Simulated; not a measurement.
# Sensitivity of the G0W0 gap of MoS2 (2H monolayer)

A base run on MoS2 (2H monolayer), then changed inputs.

Method: G0W0 on PBEsol, plane waves, PAW.

**1. The starting structure**

The cell holds 3 atoms: 1 Mo and 2 S. Its edges and angles: a = 3.117 Å, b = 3.117 Å, c = 29.500 Å, α = 90.0°, β = 90.0°, γ = 120.0°. Vacuum lies along c.

The structure was relaxed with PBEsol-D3(BJ). The runs that relaxed it are not among those shown. The default PAW set here is soft_2. Its files were made with PBE. The Coulomb interaction is cut off across the vacuum.

**2. The base run: 6×6×1 mesh, 229 empty bands, screening to 55 eV**

G0W0 replaces the xc potential by the self-energy, built once from these orbitals. Only a window of levels is corrected, while the sums run over the empty bands that the input names.

input.yaml reads:

```yaml
crystal:
  lattice:
    - [3.1166866135, 0.0, 0.0]
    - [-1.5583433068, 2.699129783, 0.0]
    - [0.0, 0.0, 29.5]
  atoms:
    - { symbol: Mo, position: [0.3333333333, 0.6666666667, 0.5] }
    - { symbol: S, position: [0.6666666667, 0.3333333333, 0.553028552] }
    - { symbol: S, position: [0.6666666667, 0.3333333333, 0.446971448] }
  periodic: [true, true, false]
kpoints:
  mp_grid: { grid: [6, 6, 1] }
hamiltonian:
  xc: pbesol
scf:
  occupations: { method: fixed }
  convergence: { dr2_threshold: 1.0e-10 }
gw:
  n_empty_bands: 229
  ecut_chi: 55.0
  qp_bands: [v2, c2]
  qp_kpoints: band_edges
  screening: { model: contour_deformation }
```

On the command line:

```bash
$ dft run input.yaml --threads 4 --pin off --max-ram 17510MiB --backend cpu --events-out ev --progress --plain --runs-dir out
```

Numbers of over 12 decimals in the logs are rounded to 6 here.

Log:

```text
Engine: dft, aarch64-unknown-linux-gnu
Pseudopotentials: kind: paw
Pseudopotential: Mo, paw, valence charge 14, recommended cutoff 420 eV (normal), Mo.paw
Pseudopotential: S, paw, valence charge 6, recommended cutoff 420 eV (normal), S.paw
Functional definition: PBEsol
  exchange = pbesol_x
  correlation = pbesol_c
Crystal: 3 atoms, lattice volume = 248.164 Å³
Basis set: ecut = 420 eV, 4803 PW (Γ)
Bands: 17, of which v1, the nominal top of the filled ones, is band 13 counted from 1 (12 counted from 0)
Symmetry: 12 space group operations
Space group: P-6m2 (ITA 187), of the structure as read, at distance tolerance 6.3e-5 Å
k-points: 7 of 36 (time reversal used)
Non-local potential: Mo, projectors of the file, l = 0: 3, l = 1: 2, l = 2: 2, l = 3: 1
Non-local potential: S, projectors of the file, l = 0: 2, l = 1: 2, l = 2: 2
PAW form: soft (Blöchl's): semilocal exchange-correlation on the pseudo side does not see the compensation charge
PAW frozen core: Mo, regenerated for the run's functional, and the local potential with it (the file was generated under x = pbe(κ = 0.804, μ = 0.219515), c = pbe(β = 0.066725))
PAW frozen core: S, regenerated for the run's functional, and the local potential with it (the file was generated under x = pbe(κ = 0.804, μ = 0.219515), c = pbe(β = 0.066725))
PAW one-centre angular grid: Mo, 590 points (default); XC on 64 Gauss nodes
PAW one-centre angular grid: S, 110 points (default); XC on 64 Gauss nodes
Initial density: superposition of atomic densities (neutral atoms: chi_scale 0, normalization atom), corrected by the library's trained network
Initial wavefunctions: pseudopotential atomic-orbital guess
Functional: x = pbesol(κ = 0.804, μ = 0.123457), c = pbesol(β = 0.046)
SCF iter   1: F=—  HF=-6670.132213 eV  |F-HF|=—  |Δ(HF+E_count)|=         —  Δρ=3.44e-3  dr2=3.97e-2  ethr=1.77e-3  ⟨swp⟩=8.0  Hψ=844  notcnv=0  defer=13
preconditioner: auto → none  [insulator: Δε(μ)=1.896 eV  Ē_g=8.259 eV  n_scr=16 (ndim 8)  ℏωp=10.0 eV  f_vac=0.761  ε∞_Penn≈2.5]
SCF iter   2: F=—  HF=-6670.155374 eV  |F-HF|=—  |Δ(HF+E_count)|=   2.32e-2  Δρ=4.59e-3  dr2=1.62e-1  ethr=1.53e-4  ⟨swp⟩=4.6  Hψ=340  notcnv=0  defer=14
SCF iter   3: F=—  HF=-6670.134073 eV  |F-HF|=—  |Δ(HF+E_count)|=   2.13e-2  Δρ=1.36e-3  dr2=5.46e-3  ethr=1.53e-4  ⟨swp⟩=3.9  Hψ=232  notcnv=0  defer=14
SCF iter   4: F=—  HF=-6670.135198 eV  |F-HF|=—  |Δ(HF+E_count)|=   1.12e-3  Δρ=3.39e-4  dr2=8.92e-5  ethr=2.10e-5  ⟨swp⟩=3.3  Hψ=263  notcnv=0  defer=14
SCF iter   5: F=—  HF=-6670.135348 eV  |F-HF|=—  |Δ(HF+E_count)|=   1.51e-4  Δρ=7.02e-5  dr2=1.90e-5  ethr=3.43e-7  ⟨swp⟩=3.4  Hψ=281  notcnv=0  defer=14
SCF iter   6: F=—  HF=-6670.135347 eV  |F-HF|=—  |Δ(HF+E_count)|=   1.06e-6  Δρ=1.31e-5  dr2=5.24e-7  ethr=7.30e-8  ⟨swp⟩=3.0  Hψ=239  notcnv=0  defer=14
[...]
SCF iter  10: F=-6670.135347 eV  HF=-6670.135347 eV  |F-HF|=4.91e-11  |Δ(HF+E_count)|=  6.64e-11  Δρ=3.29e-8  dr2=2.40e-12  ethr=1.00e-12  ⟨swp⟩=9.1  Hψ=673  notcnv=0
SCF 1 converged in 10 iterations: F = -6670.135347 eV  dr2 = 2.40e-12
[...]
NSCF: frozen V_eff on 7 k-points
G₀W₀ screening: q 1/7
[... further progress lines ...]
SCF converged after 10 iterations
Free energy (F): -6670.135347 eV
Harris-Foulkes:  -6670.135347 eV  (|F-HF|=4.91e-11)
Internal energy: -6670.135347 eV  (E = F + TS)
E sigma→0 (E₀):  -6670.135347 eV
Fermi energy:    -5.933591 eV
--- Per-component energies (eV) ---
  E_band       = -576.420754
  E_kinetic    = 657.643056
  E_local      = -45021.386695  (includes V_loc(G=0)·N_el)
  E_nonlocal   = 201.466327
  E_hartree    = 22072.859753
  E_xc         = -376.065690
  E_vxc        = -405.046488  (∫ρ·V_xc dr)
  E_paw        = -4311.982031  (= ΣΔE_a)
  E_vpaw       = -154.816629  (= ΣTr[D̂ρ^β])
  E_aug_tail   = 0.000033  (compensation charges beyond the density's cutoff)
  E_ewald      = 20106.996700
  E_core_change = 0.333198  (= ΣΔE_core)
  E_smearing   = -0.000000  (= −TS)
  E_closure    = 0.000000  (closes the sum)
  Σ components = -6670.135347   (vs F -6670.135347, Δ=0.00e0)
--- Band table (eV; the first three rows and the last of 7) ---
  k-point 0: bands = [... 9 lower, -7.8748, -7.3515, -7.3515, -6.1013, -2.9834, -2.9834, -2.7209, -2.7209]
  k-point 1: bands = [... 9 lower, -8.0774, -7.9463, -7.0229, -6.3335, -3.5846, -3.2086, -3.1440, -2.3572]
  k-point 2: bands = [... 9 lower, -8.7985, -7.6446, -7.1637, -7.0057, -3.5470, -3.5468, -2.3975, -1.6188]
  k-point 6: bands = [... 9 lower, -9.5125, -8.9429, -8.1753, -5.9336, -4.0386, -2.9294, -2.1743, -0.6993]
--- G₀W₀: contour deformation, 6 samples at zero and on the imaginary axis and 2 off it, 36 q-points, 229 empty bands' worth ---
  eigenvalues of the whole cell's RPA ε∞ on this k-mesh (on a slab, of 1 + 4πα/V) = 1.1677, 3.9604, 3.9604; static W/v taken at q = 0 is 0.464360
  gw.qp_kpoints: band_edges: 7 of 7 stored k-points solved, in 1 pass; an edge of the gap read off the rows below is read off those points alone
    ik  band        ε_KS         Σx   Σc(E_QP)       V_xc       Z   E_QP_lin       E_QP  E_QP is
     0    12     -7.3515   -20.3580     1.6781   -18.8489  0.7261    -7.1831    -7.1825  root
     0    13     -6.1013   -18.5107     1.0901   -17.5138  0.7272    -6.0082    -6.0080  root
     0    14     -2.9834   -13.6758    -3.8460   -18.4668  0.7277    -2.0084    -2.0383  root
     0    15     -2.9834   -13.6758    -3.8460   -18.4668  0.7277    -2.0084    -2.0383  root
     1    12     -7.0229   -18.1729     2.2939   -15.6723  0.7289    -7.2307    -7.2296  root
     1    13     -6.3335   -19.1616     1.2562   -18.0301  0.7238    -6.2091    -6.2087  root
     1    14     -3.5846   -13.0937    -3.6274   -17.5544  0.7289    -2.7292    -2.7513  root
     1    15     -3.2086   -13.7675    -4.0165   -18.7708  0.7349    -2.1902    -2.2218  root
[...]
6    12     -8.1753   -19.9670     2.9311   -16.9114  0.6935    -8.3005    -8.2998  root
     6    13     -5.9336   -19.3150     0.6924   -18.8714  0.7284    -5.6859    -5.6848  root
     6    14     -4.0386   -16.0709    -3.5855   -20.6787  0.7262    -2.9849    -3.0163  root
     6    15     -2.9294   -12.5293    -4.1983   -17.6778  0.7309    -1.9478    -1.9791  root
```

The job ended after 52 s (4 threads of Arm Neoverse V1, shared host; peak memory 1.7 GiB; 3.3 min of CPU time).

In the SCF lines HF is the Harris–Foulkes energy and dr2 the Hartree energy of the density residual, in eV; the loop may stop once dr2 is under the threshold and the program's other checks hold. Hψ counts applications of the Hamiltonian.

Numbers from this step:

```
bands summed                                 : 242
plane waves in the screening matrix          : 209
q-points in the mesh                         : 36
G0W0 gap on the mesh                         : 2.527 eV
k of the valence top                         : 0.3333, 0.3333, 0
k of the conduction bottom                   : 0.1667, 0.1667, 0
starting gap on the mesh                     : 1.895 eV
Z at the valence top                         : 0.7284
Z at the conduction bottom                   : 0.7336
least direct G0W0 gap on the computed points : 2.668 eV
```

The gap on the mesh goes from 1.89 eV to 2.53 eV, a correction of +0.63 eV, though a band edge has moved to another state.

**3. Variant: accuracy level**

input.yaml, the sections that differ from step 2:

```yaml
kpoints:
  mp_grid: { grid: [3, 3, 1] }
scf:
  occupations: { method: fixed }
gw:
  n_empty_bands: 563
  ecut_chi: 100
  qp_bands: [v2, c2]
  qp_kpoints: band_edges
  screening: { model: contour_deformation }
accuracy: low
# crystal, hamiltonian: as in step 2
```

Log:

```text
settings of this run that can trade accuracy for cost: accuracy: low. Do not mix this run's numbers with those of runs without the same settings; the input reference describes each key
[...]
Crystal: 3 atoms, lattice volume = 248.164 Å³
Basis set: ecut = 420 eV, 4803 PW (Γ)
Bands: 17, of which v1, the nominal top of the filled ones, is band 13 counted from 1 (12 counted from 0)
[... 1 set-up line as in the run before ...]
[...]
k-points: 3 of 9 (time reversal used)
[...]
SCF iter   1: F=—  HF=-6670.182003 eV  |F-HF|=—  |Δ(HF+E_count)|=         —  Δρ=5.73e-3  dr2=1.66e-1  ethr=1.77e-3  ⟨swp⟩=8.0  Hψ=357  notcnv=0  defer=6
[...]
SCF iter   8: F=-6670.166897 eV  HF=-6670.166897 eV  |F-HF|=2.09e-9  |Δ(HF+E_count)|=   1.23e-7  Δρ=1.48e-6  dr2=3.14e-9  ethr=3.85e-10  ⟨swp⟩=11.7  Hψ=345  notcnv=0
SCF 1 converged in 8 iterations: F = -6670.166897 eV  dr2 = 3.14e-9
[...]
NSCF: frozen V_eff on 3 k-points
G₀W₀ screening: q 1/3
[... further progress lines ...]
[...]
SCF converged after 8 iterations
Free energy (F): -6670.166897 eV
[...]
Internal energy: -6670.166897 eV  (E = F + TS)
E sigma→0 (E₀):  -6670.166897 eV
Fermi energy:    -5.858676 eV
[...]
--- Band table (eV) ---
  k-point 0: bands = [... 9 lower, -7.9028, -7.3391, -7.3391, -6.1040, -2.9842, -2.9842, -2.7186, -2.7186]
  k-point 1: bands = [... 9 lower, -8.7921, -7.6754, -7.1539, -6.9743, -3.5208, -3.4809, -2.3815, -1.6140]
  k-point 2: bands = [... 9 lower, -9.5104, -8.9847, -8.1935, -5.8587, -3.9992, -2.9229, -2.1044, -0.6623]
[...]
bands read: the sum over 576 bands ends inside a degenerate multiplet in 1 slot, whose members it reads at an even weight; the widest, k=0: bands 576 to 577 (counted from 1) at 1/2 each
[...]
0    12     -7.3391   -20.5483     1.7126   -18.8012  0.7008    -7.3736    -7.3735  root
     0    13     -6.1040   -18.3826     0.8657   -17.4872  0.7055    -6.1336    -6.1336  root
     0    14     -2.9842   -13.5641    -4.3672   -18.4934  0.7040    -2.4084    -2.4221  root
     0    15     -2.9842   -13.5641    -4.3672   -18.4934  0.7040    -2.4084    -2.4221  root
     1    12     -7.1539   -19.6501     2.0634   -17.4116  0.6973    -7.3303    -7.3291  root
     1    13     -6.9743   -18.8465     1.3894   -17.3838  0.6980    -7.0479    -7.0477  root
     1    14     -3.5208   -13.8734    -4.3560   -18.7602  0.6997    -2.9773    -2.9900  root
     1    15     -3.4809   -15.2942    -4.4267   -20.3593  0.6950    -2.8238    -2.8425  root
     2    12     -8.1935   -19.8427     2.6917   -16.8865  0.6799    -8.4613    -8.4580  root
     2    13     -5.8587   -19.7336     0.9318   -18.8414  0.7018    -5.8191    -5.8190  root
     2    14     -3.9992   -15.4132    -4.5725   -20.6561  0.6956    -3.3085    -3.3288  root
     2    15     -2.9229   -12.5943    -4.5221   -17.6678  0.7091    -2.3579    -2.3714  root
[...]
```

It took 80 s on 4 threads; peak memory 3.6 GiB.

The G0W0 gap on the mesh is 2.490 eV.

Against the base:

```tsv
setting	base	variant
mesh	6×6×1	3×3×1
empty bands	229	563
screening cutoff (eV)	55.0	100
accuracy	-	low
```

```tsv
quantity	variant	base
starting gap on the mesh	1.859	1.895
G0W0 gap on the mesh	2.490	2.527
least direct G0W0 gap on the computed points	2.490	2.668
Z at the valence top	0.702	0.728
Z at the conduction bottom	0.696	0.734
```

**4. Summary of results**

| Item | Value |
| --- | --- |
| base | 2.53 eV, 52 s |
| accuracy level | 2.49 eV, 80 s |

In words: Accuracy level: the gap moves by −0.04 eV. The variant differs from the base in mesh, empty bands, screening cutoff and accuracy together, so the change can't be laid to one of them. All runs here use a coarse mesh and modest cutoffs; they test settings and are not final values. The mesh in the plane is coarse for a sheet; gap and any exciton binding can still move on denser ones. The many-body steps are scalar-relativistic: spin-orbit coupling is not in them.

[Paths, hosts, dates, memory and timing lines, banners, echoed tables and standing remarks are left out of the program output.]

[Logs are printed without paths, hosts, clocks, repeated set-up lines and the standing remarks that a program may print on its own settings, such as how far it seeks lower states.]

[Runs of the session that timed out or met a known fault of the program may be left out.]

[Cells called generated may have been cut or substituted from an entry of the Crystallography Open Database or the Materials Project.]

[Hosts, paths, dates, database ids (printed as entryN), source tags and the programs' standing remarks are cut or masked in the printed files.]
